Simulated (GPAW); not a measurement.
# Near-edge structure at the C K edge of C (Diamond, Fd-3m)

How does the C K edge of C (Diamond, Fd-3m) move when the bonds are compressed or stretched?

Calculated with GPAW 26.7.0; X-ray absorption from dipole matrix elements to empty bands, plane-wave PAW LDA.

## (1) Starting point

The structure is cubic, space group Fd-3m (No. 227). The conventional cell has a = 3.567 Å, b = 3.567 Å, c = 3.567 Å, α = 90.00°, β = 90.00°, γ = 90.00°. Nearest to C lie 4 C at 1.54 Å.

Coordinates:

```
C
1.0
     0.00000    1.78337    1.78337
     1.78337    0.00000    1.78337
     1.78337    1.78337    0.00000
C
2
Direct
  0.75000 0.75000 0.75000
  0.50000 0.50000 0.50000
```

## (2) Ground state of the crystal

A plain self-consistent run shows whether there is a gap, which decides the set-up of the core-hole run.

scf.py

```python
import numpy as np
from ase import Atoms
from ase.parallel import parprint, paropen
from gpaw import GPAW, PW, FermiDirac, Mixer, MixerDif, setup_paths
from gpaw.test import gen
setup_paths.insert(0, '.')
gen('C', name='nch1s', xcname='LDA', corehole=(1, 0, 0), write_xml=True)
from gpaw.mpi import world
world.barrier()

atoms = Atoms('C2',
    cell=[[0, 1.78337, 1.78337],
     [1.78337, 0, 1.78337],
     [1.78337, 1.78337, 0]],
    scaled_positions=[[0.75, 0.75, 0.75],
     [0.5, 0.5, 0.5]],
    pbc=True)
atoms.calc = calc = GPAW(legacy_gpaw=True, mode=PW(430), xc='LDA', setups={0: 'nch1s'},
    kpts={'size': (12, 12, 12), 'gamma': True}, occupations=FermiDirac(0.05),
    charge=0, mixer=Mixer(0.1, 5, 50), maxiter=150,
    convergence={'density': 0.0001}, txt='scf.txt')
energy = atoms.get_potential_energy() + calc.get_reference_energy()
ef = calc.get_fermi_level()
out = dict(energy=energy, fermi=ef, forces=atoms.get_forces().tolist())
parprint(f'all-electron energy {energy:.4f} eV, Fermi level {ef:.4f} eV')
ev = np.array([[calc.get_eigenvalues(k, s) for k in range(len(calc.get_ibz_k_points()))] for s in range(calc.get_number_of_spins())])
out['homo'], out['lumo'], out['counts'] = ev[ev < ef].max(), ev[ev > ef].min(), sorted(set((ev < ef).sum((0, 2)).tolist()))
out['filled'] = (ev[:, 0] < ef).sum(1).tolist()
import json
with paropen('out.json', 'w') as f:
    json.dump(out, f)
```

Started as:

```sh
> OMP_NUM_THREADS=1 mpirun -n 2 gpaw python scf.py
```

Numbers of over 12 decimals in the logs are rounded to 6 here.

The log of the run:

```text
Input parameters:
  convergence: {density: 0.0001}
  kpts: {gamma: True,
         size: (12, 12, 12)}
  maxiter: 150
  mixer: {backend: pulay,
          beta: 0.1,
          method: separate,
          nmaxold: 5,
          weight: 50}
  mode: {ecut: 430.0,
         name: pw}
  occupations: {fixmagmom: False,
                name: fermi-dirac,
                width: 0.05}
  setups: {0: nch1s}

Initialize ...

[... PAW data sets ...]

Reference energy: -2037.605085  # eV

Spin-paired calculation

[... convergence settings ...]
Symmetries present (total): 24
  [... symmetry matrices ...]

1728 k-points: 12 x 12 x 12 Monkhorst-Pack grid + [1/24,1/24,1/24]
72 k-points in the irreducible part of the Brillouin zone
       k-points in crystal coordinates                weights
   0:    -0.00000000   -0.00000000   -0.00000000          1/1728
   1:     0.08333333    0.08333333   -0.00000000          6/1728
   2:     0.08333333    0.08333333    0.08333333          8/1728
   3:     0.16666667    0.08333333    0.08333333         12/1728
   4:     0.16666667    0.16666667   -0.00000000          6/1728
   5:     0.16666667    0.16666667    0.08333333         24/1728
   6:     0.16666667    0.16666667    0.16666667          8/1728
   7:     0.25000000    0.16666667    0.08333333         24/1728
   8:     0.25000000    0.16666667    0.16666667         24/1728
   9:     0.25000000    0.25000000   -0.00000000          6/1728
          ...
  71:     0.50000000    0.50000000    0.50000000          4/1728

Wave functions: Plane wave expansion
  Cutoff energy: 430.000 eV
  Number of coefficients (min, max): 218, 259
  Pulay-stress correction: 0.000000 eV/Ang^3 (de/decut=0.000000)
  Using FFTW library
  Wavefunction extrapolation:
    Improved wavefunction reuse through dual PAW basis

Occupation numbers: Fermi-Dirac:
  width: 0.0500  # eV

Eigensolver
   Davidson(niter=2)

Densities:
  Coarse grid: 14*14*14 grid
  Fine grid: 28*28*28 grid
  Total Charge: 0.000000

Density mixing:
  Method: separate
  Backend: pulay
  Linear mixing parameter: 0.1
  old densities: 5
  Width of damping distribution: 1.1
  Damping of long wavelength oscillations: 50

[... Hamiltonian set-up ...]
Number of atoms: 2
Number of atomic orbitals: 8
Number of bands in calculation: 8
Number of valence electrons: 8
Bands to converge: occupied

... initialized

Initializing position-dependent things.

Density initialized from atomic densities
Creating initial wave functions:
  8 bands from LCAO basis set

          C
       C

Atomic positions and initial magnetic moments

Positions:
   0 C      2.675055    2.675055    2.675055    ( 0.0000,  0.0000,  0.0000)
   1 C      1.783370    1.783370    1.783370    ( 0.0000,  0.0000,  0.0000)

Unit cell:
           periodic     x           y           z      points  spacing
  1. axis:    yes    0.000000    1.783370    1.783370    14     0.1471
  2. axis:    yes    1.783370    0.000000    1.783370    14     0.1471
  3. axis:    yes    1.783370    1.783370    0.000000    14     0.1471

  Lengths:   2.522066   2.522066   2.522066
  Angles:   60.000000  60.000000  60.000000

Effective grid spacing dv^(1/3) = 0.1605

iter:   1   -20.792300
iter:   2   -20.632482   -2.49  -0.83
iter:   3   -20.193675   -1.11  -0.88
iter:   4   -20.157799   -3.03  -1.48
iter:   5   -20.157215   -2.85  -1.77
iter:   6   -20.154357c  -3.52  -2.04
iter:   7   -20.154236c  -5.48  -2.67
iter:   8   -20.154225c  -5.95  -3.31
iter:   9   -20.154225c  -8.18c -4.95c

Converged after 9 iterations.

Dipole moment: (2.122775, 2.122775, 2.122775) |e|*Ang

Energy contributions relative to reference atoms: (reference = -2037.605085)

Kinetic:        +15.995469
Potential:      -14.911604
External:        +0.000000
XC:             -21.246848
Entropy (-ST):   -0.000000
Local:           +0.008759
SIC:             +0.000000
--------------------------
Free energy:    -20.154225
Extrapolated:   -20.154225

Showing only first 2 kpts
 Kpt  Band  Eigenvalues  Occupancy
  0     2     11.80014    2.00000
  0     3     11.80014    2.00000
  0     4     17.35711    0.00000
  0     5     17.35711    0.00000

  1     2     10.90360    2.00000
  1     3     11.23513    2.00000
  1     4     17.17510    0.00000
  1     5     18.48673    0.00000

Fermi level: 12.98234

Gap: 4.135 eV
Transition (v -> c):
  (s=0, k=0, n=3, [-0.00, -0.00, -0.00]) -> (s=0, k=18, n=4, [0.33, 0.33, -0.00])
Direct/indirect transitions are different
Direct gap: 5.557 eV
Transition at: (s=0, k=0, n=3, [-0.00, -0.00, -0.00])

Forces in eV/Ang:
  0 C     0.00000    0.00000    0.00000
  1 C     0.00000   -0.00000   -0.00000
Scalar-relativistic atomic LDA calculation for C (Carbon, Z=6)
Core hole in 1s state (1s occupation: 2.0)
300 radial gridpoints.
|------------------------------------------------|
|------------------------------------------------|
[... the atom generator's iteration count ...]

Energy contributions:
-------------------------
Kinetic:      +37.233774
XC:            -4.729621
Potential:    -69.944456
-------------------------
Total:        -37.440303

state      eigenvalue         ekin         rmax
-----------------------------------------------
1s^2.0 :    -9.951671    15.733548        0.175
2s^2.0 :    -0.501207     1.649369        1.216
2p^2.0 :    -0.198967     1.233970        1.191
-----------------------------------------------
(units: Bohr and Hartree)

Generating PAW setup
Kinetic energy of the core from tauc = 31.481335
Cutoffs:
rc(s)=1.200
rc(p)=1.200
rc(d)=1.200
rc(vbar)=1.080
rc(comp)=1.200
rc(nct)=1.200

Kinetic energy of the core states: 31.467096
Charge: 0.0
Core electrons: 2.0
Valence electrons: 4.0
Pseudo-core charge: 0.032813
Shape function alpha=6.944
Pseudo-electron charge 4.032078
state    eigenvalue         norm
--------------------------------
2s(2) :    -0.501207     1.045313
*s    :     0.498793
2p(2) :    -0.198967     0.954320
*p    :     0.801033
*d    :     0.000000
--------------------------------

Diagonalizing with gridspacing h=0.050

state   all-electron     PAW
-------------------------------
2s:      -0.501207    -0.501829
2p:      -0.198967    -0.199729
*d:                    0.045938
*f:                    0.074849
-------------------------------
all-electron energy -2057.7593 eV, Fermi level 12.9823 eV
```

It took 4.9 s on 2 MPI ranks of Arm Neoverse V1, shared host; peak memory 0.15 GiB.

The mesh shows a gap of 4.13 eV, so the hole is first treated in a charged cell, without the excited electron.

## (3) Reference energy of the supercell

The photon energy needs a difference of total energies, so the cell and mesh of the coming hole run are first run without a hole.

Edit scf.py of step 2 so:

```diff
@@ -10,11 +10,25 @@
 
-atoms = Atoms('C2',
-    cell=[[0, 1.78337, 1.78337],
-     [1.78337, 0, 1.78337],
-     [1.78337, 1.78337, 0]],
-    scaled_positions=[[0.75, 0.75, 0.75],
-     [0.5, 0.5, 0.5]],
+atoms = Atoms('C16',
+    cell=[[0, 3.56674, 3.56674],
+     [3.56674, 0, 3.56674],
+     [3.56674, 3.56674, 0]],
+    scaled_positions=[[0.375, 0.375, 0.375],
+     [0.375, 0.375, 0.875],
+     [0.375, 0.875, 0.375],
+     [0.875, 0.375, 0.375],
+     [0.375, 0.875, 0.875],
+     [0.875, 0.375, 0.875],
+     [0.875, 0.875, 0.375],
+     [0.875, 0.875, 0.875],
+     [0.25, 0.25, 0.25],
+     [0.25, 0.25, 0.75],
+     [0.25, 0.75, 0.25],
+     [0.75, 0.25, 0.25],
+     [0.25, 0.75, 0.75],
+     [0.75, 0.25, 0.75],
+     [0.75, 0.75, 0.25],
+     [0.75, 0.75, 0.75]],
     pbc=True)
 atoms.calc = calc = GPAW(legacy_gpaw=True, mode=PW(430), xc='LDA', setups={0: 'nch1s'},
-    kpts={'size': (12, 12, 12), 'gamma': True}, occupations=FermiDirac(0.05),
+    kpts={'size': (5, 5, 5), 'gamma': True}, occupations=FermiDirac(0.02),
     charge=0, mixer=Mixer(0.1, 5, 50), maxiter=150,
```

The log of the run:

```text
Input parameters:
  convergence: {density: 0.0001}
  kpts: {gamma: True,
         size: (5, 5, 5)}
  maxiter: 150
  mixer: {backend: pulay,
          beta: 0.1,
          method: separate,
          nmaxold: 5,
          weight: 50}
  mode: {ecut: 430.0,
         name: pw}
  occupations: {fixmagmom: False,
                name: fermi-dirac,
                width: 0.02}
  setups: {0: nch1s}

Initialize ...

[...]
2s(2) :    -0.501207     1.045313
*s    :     0.498793
2p(2) :    -0.198967     0.954320
*p    :     0.801033
*d    :     0.000000
--------------------------------

Diagonalizing with gridspacing h=0.050

state   all-electron     PAW
-------------------------------
2s:      -0.501207    -0.501829
2p:      -0.198967    -0.199729
*d:                    0.045938
*f:                    0.074849
-------------------------------
all-electron energy -16462.0746 eV, Fermi level 12.8535 eV
[key lines of the parts left out:]
Converged after 11 iterations.
Dipole moment: (16.981118, 16.981118, 16.981118) |e|*Ang
Free energy:   -161.233980
Fermi level: 12.85355
```

Wall time 22 s (2 MPI ranks); peak memory 0.25 GiB.

Reference energy: -16462.075 eV with the cores included.

[end of part 1 of 3]

[Banner, clock and machine lines of the logs are left out without a mark of their own.]

[Logs are printed without paths, hosts, clocks, repeated set-up lines and the standing remarks that a program may print on its own settings, such as how far it seeks lower states.]

[Hosts, paths, dates, database ids (printed as entryN), source tags and the programs' standing remarks are cut or masked in the printed files.]

[Lists of maxima count a maximum above −3 eV only where it reaches 4 % of the highest in the window and stands out from its surroundings by 2 % of it (1.5 % where it reaches 55 %); shoulders and weaker maxima are passed over, and of the rest the first, up to two pre-edge ones and the few strongest are named.]
